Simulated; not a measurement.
**VO2 (1T sheet): how robust is the cRPA U?**

What does U in VO2 (1T sheet) depend on besides the window?

Main program and level: unnamed code; constrained RPA on LDA, plane waves, PAW.

**1. Starting point**

The cell holds 3 atoms: 1 V and 2 O. Cell: a = 2.785 Å, b = 2.785 Å, c = 28.557 Å, α = 90.0°, β = 90.0°, γ = 120.0°. Vacuum lies along c.

The structure was relaxed with LDA. The structure was generated from a model, not taken from a measurement. The runs that relaxed it are not among those shown. The program's search for lower electronic states was switched off, so nothing shows that the state found is the lowest. The default PAW set here is soft_2. Its files were made with PBE. The Coulomb interaction is cut off across the vacuum.

**2. Base: V t2g, bands v1 to c2, 6×6×1 mesh, medium accuracy**

Constrained RPA screens the interaction with every transition except those inside the target bands, which a later many-body model would treat itself.

Contents of input.yaml:

```yaml
crystal:
  lattice:
    - [1.9691984, -1.9691984, 0.0]
    - [-1.9691984, 0.0, -1.9691984]
    - [16.48760825, 16.48760825, -16.48760825]
  atoms:
    - { symbol: V, position: [0.0, 0.0, 0.3217853089] }
    - { symbol: O, position: [0.3333333333, 0.6666666667, 0.357440272] }
    - { symbol: O, position: [0.6666666667, 0.3333333333, 0.2861303459] }
  periodic: [true, true, false]
kpoints:
  mp_grid: { grid: [9, 9, 1] }
hamiltonian:
  xc: lda
scf:
  occupations: { method: gaussian, width: 0.08 }
  n_extra_bands: 19
  max_iter: 150
  lower_state_search: "off"
output:
  crpa:
    kmesh: [6, 6, 1]
    target_bands: [v1, c2]
    projections: [{ species: V, l: d, shell: 3, orbitals: [dxz, dyz, dxy] }]
  local_orbitals:
    kmesh: [12, 12, 1]
    orbitals: [{ species: V, l: d, shell: 3, orbitals: [dxz, dyz, dxy] }]
    window: { bands: [v1, c2] }
    seedname: lo
```

Command:

```
> dft run input.yaml --threads 8 --pin off --max-ram 14745MiB --backend cpu --events-out ev --progress --plain --runs-dir out
```

Numbers of over 12 decimals in the logs are rounded to 6 here.

Output:

```text
scf.n_extra_bands = 19 over 13 filled bands (N_el = 25.0): the run solves 32 bands
Engine: dft, aarch64-unknown-linux-gnu
Pseudopotentials: kind: paw
Pseudopotential: V, paw, valence charge 13, recommended cutoff 420 eV (normal), V.paw
Pseudopotential: O, paw, valence charge 6, recommended cutoff 420 eV (normal), O.paw
Functional definition: SPW92
  exchange = slater_x
  correlation = pw_c
Crystal: 3 atoms, lattice volume = 191.804 Å³
Basis set: ecut = 420 eV, 3779 PW (Γ)
Bands: 32, of which v1, the nominal top of the filled ones, is band 13 counted from 1 (12 counted from 0)
Symmetry: 12 space group operations
Space group: P-3m1 (ITA 164), of the structure as read, at distance tolerance 5.8e-5 Å
k-points: 12 of 81
Non-local potential: V, projectors of the file, l = 0: 3, l = 1: 2, l = 2: 3, l = 3: 1
Non-local potential: O, projectors of the file, l = 0: 2, l = 1: 2, l = 2: 1
PAW form: soft (Blöchl's): semilocal exchange-correlation on the pseudo side does not see the compensation charge
PAW frozen core: V, regenerated for the run's functional, and the local potential with it (the file was generated under x = pbe(κ = 0.804, μ = 0.219515), c = pbe(β = 0.066725))
PAW frozen core: O, regenerated for the run's functional, and the local potential with it (the file was generated under x = pbe(κ = 0.804, μ = 0.219515), c = pbe(β = 0.066725))
PAW one-centre angular grid: V, 590 points (default); XC on 64 Gauss nodes
PAW one-centre angular grid: O, 110 points (default); XC on 64 Gauss nodes
Initial density: superposition of atomic densities (neutral atoms: chi_scale 0, normalization atom), corrected by the library's trained network
Initial wavefunctions: pseudopotential atomic-orbital guess
Functional: x = slater, c = lda
SCF iter   1: F=—  HF=-3972.562055 eV  |F-HF|=—  |Δ(HF+E_count)|=         —  Δρ=1.13e-2  dr2=2.36e-1  ethr=1.77e-3  ⟨swp⟩=10.6  Hψ=2870  notcnv=0  defer=93
preconditioner: auto → LDOS  [metal: Δε(μ)=0.053 eV  Ē_g=18.031 eV  σ=0.080 eV  W_gap=0.36  n_scr=16 (ndim 8)  ℏωp=11.1 eV  f_vac=0.825  D(μ)=3.52/eV (n_scr^D=16)  β→1.0]
SCF iter   2: F=—  HF=-3972.527968 eV  |F-HF|=—  |Δ(HF+E_count)|=   3.41e-2  Δρ=4.83e-3  dr2=2.80e-2  ethr=9.43e-4  ⟨swp⟩=4.0  Hψ=708  notcnv=0  defer=162
SCF iter   3: F=—  HF=-3972.524455 eV  |F-HF|=—  |Δ(HF+E_count)|=   3.51e-3  Δρ=2.77e-3  dr2=1.33e-2  ethr=1.12e-4  ⟨swp⟩=2.9  Hψ=503  notcnv=0  defer=162
SCF iter   4: F=—  HF=-3972.522883 eV  |F-HF|=—  |Δ(HF+E_count)|=   1.57e-3  Δρ=3.40e-4  dr2=3.03e-4  ethr=5.33e-5  ⟨swp⟩=3.0  Hψ=388  notcnv=0  defer=162
SCF iter   5: F=—  HF=-3972.523115 eV  |F-HF|=—  |Δ(HF+E_count)|=   2.32e-4  Δρ=1.06e-4  dr2=2.03e-5  ethr=1.21e-6  ⟨swp⟩=3.5  Hψ=540  notcnv=0  defer=162
SCF iter   6: F=—  HF=-3972.523131 eV  |F-HF|=—  |Δ(HF+E_count)|=   1.60e-5  Δρ=2.14e-5  dr2=9.01e-7  ethr=8.10e-8  ⟨swp⟩=2.9  Hψ=436  notcnv=0  defer=162
SCF iter   7: F=-3972.523135 eV  HF=-3972.523135 eV  |F-HF|=1.27e-7  |Δ(HF+E_count)|=   3.99e-6  Δρ=4.49e-6  dr2=1.90e-8  ethr=4.00e-10  ⟨swp⟩=22.3  Hψ=3875  notcnv=0
SCF 1 converged in 7 iterations: F = -3972.523135 eV  dr2 = 1.90e-8
[...]
NSCF: frozen V_eff on 22 k-points
NSCF: frozen V_eff on 7 k-points
[...]
cRPA screening: q 1/36
cRPA screening: q 2/36
cRPA screening: q 8/36 (q-point 3)
cRPA screening: q 14/36 (q-point 4)
cRPA screening: q 17/36 (q-point 8)
cRPA screening: q 23/36 (q-point 9)
cRPA screening: q 35/36 (q-point 15)
SCF converged after 7 iterations
Free energy (F): -3972.523135 eV
Harris-Foulkes:  -3972.523135 eV  (|F-HF|=1.27e-7)
Internal energy: -3972.511701 eV  (E = F + TS)
E sigma→0 (E₀):  -3972.517418 eV
Entropy (-TS):   -0.011434 eV (-3.811 meV/atom)
Fermi energy:    -6.672451 eV
--- Per-component energies (eV) ---
  E_band       = -668.826712
  E_kinetic    = 685.350960
  E_local      = -53680.082186  (includes V_loc(G=0)·N_el)
  E_nonlocal   = 54.546159
  E_hartree    = 26445.050911
  E_xc         = -274.519636
  E_vxc        = -351.588752  (∫ρ·V_xc dr)
  E_paw        = -1352.729794  (= ΣΔE_a)
  E_vpaw       = -267.155771  (= ΣTr[D̂ρ^β])
  E_aug_tail   = 0.005133  (compensation charges beyond the density's cutoff)
  E_ewald      = 24149.326758
  E_core_change = 0.539993  (= ΣΔE_core)
  E_smearing   = -0.011434  (= −TS)
  E_closure    = 0.000000  (closes the sum)
  Σ components = -3972.523135   (vs F -3972.523135, Δ=0.00e0)
--- Band table (eV; the first three rows and the last of 12) ---
  k-point 0: bands = [... 9 lower, -9.9806, -9.1441, -9.1441, -7.0833, -7.0833, -5.3195, -2.7066, -2.7066, ... 15 higher]
  k-point 1: bands = [... 9 lower, -9.9726, -9.6203, -9.5262, -6.8829, -6.7005, -5.3266, -3.0514, -2.7563, ... 15 higher]
  k-point 2: bands = [... 9 lower, -11.4207, -10.0902, -9.2719, -6.7536, -6.1490, -5.3475, -3.4519, -2.8059, ... 15 higher]
  k-point 11: bands = [... 9 lower, -11.0086, -11.0086, -10.5722, -6.4846, -5.6472, -5.6472, -2.9079, -2.9079, ... 15 higher]
  the weakly bound empty levels are not read free of the cell's end (no_gap_told)
--- cRPA (band scheme, projected local orbitals): target bands 13..15 (1-based), 3 Wannier function(s), 6×6×1 mesh, 30 bands' worth read of 35 solved, ecut_chi 136.0 eV, v(q+G=0) probe_charge, pair densities all_electron ---
  bands read: the sum over 30 bands ends inside a degenerate multiplet in 2 slots, whose members it reads at an even weight; the widest, k=14: bands 30 to 31 (counted from 1) at 1/2 each
  χ-basis size per q: N_G = 682..721
  window electrons = 1.0000, filled by tetrahedron_uncorrected; constrained ε̄⁻¹(q = 0, 0) head = 0.676496; min gauge Gram eig = 0.6262
  Kanamori averages over each shell's own Wannier functions (sites counted from 0, functions from 1):
    Site 0, 3D, 3 of 5 d orbitals (Wannier functions 1, 2, 3; wannier90's mr 2, 3, 5):
      screened: U = 4.2312 eV, U' = 3.3791 eV, J = 0.4107 eV
      screened, to within: U = 1.1e-2 eV, U' = 1.1e-2 eV, J = 6.6e-4 eV
      bare: V = 16.2056 eV, V' = 15.0081 eV, J = 0.5582 eV
  Hermiticity witness max|P − P†| over intra, direct and exchange elements: 1.07e-14 eV (screened), 6.10e-17 eV (bare)
  Reality witness max|Im| over intra, direct and exchange elements: 5.16e-17 eV (screened), 3.05e-17 eV (bare)
```

It took 19 s on 8 threads of Arm Neoverse V2, shared host; peak memory 1.9 GiB.

In the SCF lines HF is the Harris–Foulkes energy and dr2 the Hartree energy of the density residual, in eV; the loop may stop once dr2 is under the threshold and the program's other checks hold. Hψ counts applications of the Hamiltonian.

This step gave:

| Quantity | Value |
| --- | --- |
| U | 4.231 eV |
| U prime (inter-orbital) | 3.379 eV |
| J | 0.4107 eV |
| bare V | 16.21 eV |
| bare J | 0.5582 eV |
| stated bound on U | 0.01005 eV |
| U over bare V | 0.2611 |
| electrons in the window | 1.000 |
| head of the constrained inverse dielectric matrix | 0.6765 |
| least eigenvalue of the projection's overlap | 0.6262 |
| target functions | 3 |
| bands in the sums | 30 |
| r.m.s. miss of the model bands | 5.96e-4 eV |
| width of the target bands | 1.764 eV |
| weight of the projected orbitals in the window | 0.8095 |

On the V t2g shell, screening brings the on-site interaction from 16.2 eV down to U = 4.23 eV.

**3. Changed: 9×9×1 mesh**

input.yaml: that of step 2 with these lines changed.

```diff
@@ -21,9 +21,4 @@
   crpa:
-    kmesh: [6, 6, 1]
+    kmesh: [9, 9, 1]
     target_bands: [v1, c2]
     projections: [{ species: V, l: d, shell: 3, orbitals: [dxz, dyz, dxy] }]
-  local_orbitals:
-    kmesh: [12, 12, 1]
-    orbitals: [{ species: V, l: d, shell: 3, orbitals: [dxz, dyz, dxy] }]
-    window: { bands: [v1, c2] }
-    seedname: lo
```

Output:

```text
[...]
Crystal: 3 atoms, lattice volume = 191.804 Å³
Basis set: ecut = 420 eV, 3779 PW (Γ)
Bands: 32, of which v1, the nominal top of the filled ones, is band 13 counted from 1 (12 counted from 0)
[... 1 set-up line as in the run before ...]
[...]
k-points: 12 of 81
[...]
SCF iter   1: F=—  HF=-3972.562055 eV  |F-HF|=—  |Δ(HF+E_count)|=         —  Δρ=1.13e-2  dr2=2.36e-1  ethr=1.77e-3  ⟨swp⟩=10.6  Hψ=2870  notcnv=0  defer=93
[...]
SCF iter   7: F=-3972.523135 eV  HF=-3972.523135 eV  |F-HF|=1.27e-7  |Δ(HF+E_count)|=   3.99e-6  Δρ=4.49e-6  dr2=1.90e-8  ethr=4.00e-10  ⟨swp⟩=22.3  Hψ=3875  notcnv=0
SCF 1 converged in 7 iterations: F = -3972.523135 eV  dr2 = 1.90e-8
[...]
NSCF: frozen V_eff on 12 k-points
[...]
cRPA screening: q 1/81
cRPA screening: q 2/81
cRPA screening: q 8/81 (q-point 3)
cRPA screening: q 14/81 (q-point 4)
cRPA screening: q 20/81 (q-point 5)
[...]
Internal energy: -3972.511701 eV  (E = F + TS)
E sigma→0 (E₀):  -3972.517418 eV
Entropy (-TS):   -0.011434 eV (-3.811 meV/atom)
Fermi energy:    -6.672451 eV
[...]
--- Band table (eV; the first three rows and the last of 12) ---
  k-point 0: bands = [... 9 lower, -9.9806, -9.1441, -9.1441, -7.0833, -7.0833, -5.3195, -2.7066, -2.7066, ... 15 higher]
  k-point 1: bands = [... 9 lower, -9.9726, -9.6203, -9.5262, -6.8829, -6.7005, -5.3266, -3.0514, -2.7563, ... 15 higher]
  k-point 2: bands = [... 9 lower, -11.4207, -10.0902, -9.2719, -6.7536, -6.1490, -5.3475, -3.4519, -2.8059, ... 15 higher]
  k-point 11: bands = [... 9 lower, -11.0086, -11.0086, -10.5722, -6.4846, -5.6472, -5.6472, -2.9079, -2.9079, ... 15 higher]
  the weakly bound empty levels are not read free of the cell's end (no_gap_told)
[...]
χ-basis size per q: N_G = 672..721
[...]
Site 0, 3D, 3 of 5 d orbitals (Wannier functions 1, 2, 3; wannier90's mr 2, 3, 5):
      screened: U = 4.2119 eV, U' = 3.3607 eV, J = 0.4102 eV
      screened, to within: U = 1.2e-2 eV, U' = 1.2e-2 eV, J = 6.6e-4 eV
      bare: V = 16.1770 eV, V' = 14.9806 eV, J = 0.5577 eV
[...]
[key lines of the parts left out:]
SCF converged after 7 iterations
Free energy (F): -3972.523135 eV
```

Wall time 53 s (8 threads); peak memory 2 GiB.

Numbers from this step:

| Item | Value |
| --- | --- |
| U | 4.212 eV |
| U prime (inter-orbital) | 3.361 eV |
| J | 0.4102 eV |
| bare V | 16.18 eV |
| bare J | 0.5577 eV |
| stated bound on U | 0.01106 eV |
| U over bare V | 0.2604 |
| electrons in the window | 1.0000 |
| head of the constrained inverse dielectric matrix | 0.6907 |
| least eigenvalue of the projection's overlap | 0.6272 |
| target functions | 3 |
| bands in the sums | 30 |
| width of the target bands | 1.764 eV |
| weight of the projected orbitals in the window | 0.8095 |

On the V t2g shell, screening brings the on-site interaction from 16.2 eV down to U = 4.21 eV.

**4. Changed: sums over states**

input.yaml: that of step 3 with these lines changed.

```diff
@@ -21,4 +21,7 @@
   crpa:
-    kmesh: [9, 9, 1]
+    kmesh: [6, 6, 1]
     target_bands: [v1, c2]
     projections: [{ species: V, l: d, shell: 3, orbitals: [dxz, dyz, dxy] }]
+    accuracy: sum_over_states
+    n_empty_bands: 13
+    ecut_chi: 70
```

Output:

```text
[...]
Crystal: 3 atoms, lattice volume = 191.804 Å³
Basis set: ecut = 420 eV, 3779 PW (Γ)
Bands: 32, of which v1, the nominal top of the filled ones, is band 13 counted from 1 (12 counted from 0)
[... 1 set-up line as in the run before ...]
[...]
k-points: 12 of 81
[...]
χ-basis size per q: N_G = 225..282
[...]
U and J over all bands: no bound (output.crpa.accuracy: sum_over_states); those below are of the sums over the bands read on the sphere of ecut_chi, with what the atoms add
[...]
Site 0, 3D, 3 of 5 d orbitals (Wannier functions 1, 2, 3; wannier90's mr 2, 3, 5):
      screened: U = 4.5570 eV, U' = 3.5681 eV, J = 0.4792 eV
      bare: V = 16.2056 eV, V' = 15.0081 eV, J = 0.5582 eV
[...]
[key lines of the parts left out:]
SCF converged after 7 iterations
Free energy (F): -3972.523135 eV
Fermi energy:    -6.672451 eV
```

Elapsed: 2.7 s, on 8 threads; peak memory 0.53 GiB; 15 s of CPU time.

This variant gives U = 4.56 eV against 4.23 eV. It is a finite sum over empty states with no bound on its error and stays out of the table below.

**5. Changed: sums over states on smooth products**

input.yaml: that of step 4 with these lines changed.

```diff
@@ -25,3 +25,4 @@
     accuracy: sum_over_states
-    n_empty_bands: 13
-    ecut_chi: 70
+    pair_densities: pseudo
+    n_empty_bands: 26
+    ecut_chi: 136
```

Output:

```text
[...]
Crystal: 3 atoms, lattice volume = 191.804 Å³
Basis set: ecut = 420 eV, 3779 PW (Γ)
Bands: 32, of which v1, the nominal top of the filled ones, is band 13 counted from 1 (12 counted from 0)
[... 1 set-up line as in the run before ...]
[...]
k-points: 12 of 81
[...]
k-point 11: bands = [... 9 lower, -11.0086, -11.0086, -10.5722, -6.4846, -5.6472, -5.6472, -2.9079, -2.9079, ... 15 higher]
  the weakly bound empty levels are not read free of the cell's end (no_gap_told)
[...]
χ-basis size per q: N_G = 682..721
[...]
Site 0, 3D, 3 of 5 d orbitals (Wannier functions 1, 2, 3; wannier90's mr 2, 3, 5):
      screened: U = 4.4825 eV, U' = 3.4376 eV, J = 0.5076 eV
      bare: V = 16.2056 eV, V' = 15.0081 eV, J = 0.5582 eV
[...]
[key lines of the parts left out:]
SCF converged after 7 iterations
Free energy (F): -3972.523135 eV
Fermi energy:    -6.672451 eV
```

The job ended after 2.9 s (8 threads; peak memory 0.51 GiB; 18 s of CPU time).

This variant gives U = 4.48 eV against 4.23 eV. It is a finite sum over empty states with no bound on its error and stays out of the table below.

**6. Changed: one k-point**

input.yaml: that of step 5 with these lines changed.

```diff
@@ -21,8 +21,4 @@
   crpa:
-    kmesh: [6, 6, 1]
+    kmesh: [1, 1, 1]
     target_bands: [v1, c2]
     projections: [{ species: V, l: d, shell: 3, orbitals: [dxz, dyz, dxy] }]
-    accuracy: sum_over_states
-    pair_densities: pseudo
-    n_empty_bands: 26
-    ecut_chi: 136
```

Output:

```text
[...]
Crystal: 3 atoms, lattice volume = 191.804 Å³
Basis set: ecut = 420 eV, 3779 PW (Γ)
Bands: 32, of which v1, the nominal top of the filled ones, is band 13 counted from 1 (12 counted from 0)
[... 1 set-up line as in the run before ...]
[...]
k-points: 12 of 81
[...]
the weakly bound empty levels are not read free of the cell's end (no_gap_told)
[...]
χ-basis size per q: N_G = 721..721
[...]
Site 0, 3D, 3 of 5 d orbitals (Wannier functions 1, 2, 3; wannier90's mr 2, 3, 5):
      screened: U = 2.9965 eV, U' = 1.9844 eV, J = 0.5154 eV
      screened, to within: U = 1.5e-2 eV, U' = 1.5e-2 eV, J = 2.1e-3 eV
      bare: V = 19.9396 eV, V' = 18.6600 eV, J = 0.7093 eV
[...]
[key lines of the parts left out:]
SCF converged after 7 iterations
Free energy (F): -3972.523135 eV
Fermi energy:    -6.672451 eV
```

Elapsed: 2.8 s, on 8 threads; peak memory 0.88 GiB; 17 s of CPU time.

The run ended normally, though the input holds a fault or crude settings.

The fault put into this input: one k-point. It printed U = 3.00 eV, which is no property of the model meant.

**7. Changed: potentials**

This step: constrained RPA on LDA, plane waves, norm-conserving pseudopotentials.

input.yaml: that of step 6 with these lines changed.

```diff
@@ -14,2 +14,3 @@
   xc: lda
+  pseudopotentials: { kind: nc }
 scf:
@@ -21,3 +22,3 @@
   crpa:
-    kmesh: [1, 1, 1]
+    kmesh: [6, 6, 1]
     target_bands: [v1, c2]
```

Output:

```text
[...]
Crystal: 3 atoms, lattice volume = 191.804 Å³
Basis set: ecut = 1142.878222 eV, 16939 PW (Γ)
Bands: 32, of which v1, the nominal top of the filled ones, is band 13 counted from 1 (12 counted from 0)
[... 1 set-up line as in the run before ...]
[...]
k-points: 12 of 81
[...]
the weakly bound empty levels are not read free of the cell's end (no_gap_told)
[...]
χ-basis size per q: N_G = 682..721
[...]
Site 0, 3D, 3 of 5 d orbitals (Wannier functions 1, 2, 3; wannier90's mr 2, 3, 5):
      screened: U = 4.2468 eV, U' = 3.3987 eV, J = 0.4095 eV
      screened, to within: U = 9.7e-3 eV, U' = 9.7e-3 eV, J = 9.0e-4 eV
      bare: V = 16.1917 eV, V' = 14.9973 eV, J = 0.5579 eV
[...]
[key lines of the parts left out:]
SCF converged after 8 iterations
Free energy (F): -2907.845129 eV
Fermi energy:    -6.686837 eV
```

Elapsed: 72 s, on 8 threads; peak memory 5.1 GiB.

Numbers from this step:

| Item | Value |
| --- | --- |
| U | 4.247 eV |
| U prime (inter-orbital) | 3.399 eV |
| J | 0.4095 eV |
| bare V | 16.19 eV |
| bare J | 0.5579 eV |
| stated bound on U | 0.009679 eV |
| U over bare V | 0.2623 |
| electrons in the window | 1.000 |
| head of the constrained inverse dielectric matrix | 0.6779 |
| least eigenvalue of the projection's overlap | 0.6306 |
| target functions | 3 |
| bands in the sums | 30 |
| width of the target bands | 1.764 eV |
| weight of the projected orbitals in the window | 0.8119 |

On the V t2g shell, screening brings the on-site interaction from 16.2 eV down to U = 4.25 eV.

**8. Changed: PBE**

This step: constrained RPA on PBE, plane waves, PAW.

input.yaml: that of step 7 with these lines changed.

```diff
@@ -13,4 +13,3 @@
 hamiltonian:
-  xc: lda
-  pseudopotentials: { kind: nc }
+  xc: pbe
 scf:
```

Output:

```text
[...]
Crystal: 3 atoms, lattice volume = 191.804 Å³
Basis set: ecut = 420 eV, 3779 PW (Γ)
Bands: 32, of which v1, the nominal top of the filled ones, is band 13 counted from 1 (12 counted from 0)
[... 1 set-up line as in the run before ...]
[...]
k-points: 12 of 81
[...]
the weakly bound empty levels are not read free of the cell's end (no_gap_told)
[...]
χ-basis size per q: N_G = 682..721
[...]
Site 0, 3D, 3 of 5 d orbitals (Wannier functions 1, 2, 3; wannier90's mr 2, 3, 5):
      screened: U = 4.3177 eV, U' = 3.4495 eV, J = 0.4188 eV
      screened, to within: U = 1.1e-2 eV, U' = 1.1e-2 eV, J = 6.7e-4 eV
      bare: V = 16.3796 eV, V' = 15.1665 eV, J = 0.5678 eV
[...]
[key lines of the parts left out:]
SCF converged after 8 iterations
Free energy (F): -4048.723187 eV
Fermi energy:    -6.273908 eV
```

Run time: 19 s. Hardware: 8 threads; peak memory 1.9 GiB; 2.2 min of CPU time.

Numbers from this step:

* U: 4.318 eV
* U prime (inter-orbital): 3.449 eV
* J: 0.4188 eV
* bare V: 16.38 eV
* bare J: 0.5678 eV
* stated bound on U: 0.01057 eV
* U over bare V: 0.2636
* electrons in the window: 1
* head of the constrained inverse dielectric matrix: 0.6810
* least eigenvalue of the projection's overlap: 0.6336
* target functions: 3
* bands in the sums: 30
* width of the target bands: 1.754 eV
* weight of the projected orbitals in the window: 0.8137

On the V t2g shell, screening brings the on-site interaction from 16.4 eV down to U = 4.32 eV.

**9. Side by side**

Times are wall times on 8 threads of Arm Neoverse V2, shared host, good to a factor of about two.

```
          run  bare V (eV)  U (eV)  J (eV)  bound on U (eV)  width (eV)  time
target window        16.21   4.231   0.411           0.0101        1.76  19 s
   9×9×1 mesh        16.18   4.212   0.410           0.0111        1.76  53 s
   potentials        16.19   4.247   0.410           0.0097        1.76  72 s
          PBE        16.38   4.318   0.419           0.0106        1.75  19 s
```

**10. What came out**

- target window: U 4.23 eV, J 0.41 eV
- 9×9×1 mesh: U 4.21 eV, J 0.41 eV
- potentials: U 4.25 eV, J 0.41 eV
- PBE: U 4.32 eV, J 0.42 eV

9×9×1 mesh moves U by −0.02 eV (within the solver's bounds, for the mean over orbitals) at 2.8 times the time. Potentials moves U by +0.02 eV (within the solver's bounds, for the mean over orbitals) at 3.8 times the time. PBE moves U by +0.09 eV. The printed bound covers the solver alone, not the mesh. The parent state is non-magnetic and the interaction static (zero frequency); U depends on the window and the orbitals, so it belongs to this model alone.

[Paths, hosts, dates, memory and timing lines, banners, echoed tables and standing remarks are left out of the program output.]

[Logs are printed without paths, hosts, clocks, repeated set-up lines and the standing remarks that a program may print on its own settings, such as how far it seeks lower states.]

[Runs of the session that timed out or met a known fault of the program may be left out.]

[Hosts, paths, dates, database ids (printed as entryN), source tags and the programs' standing remarks are cut or masked in the printed files.]
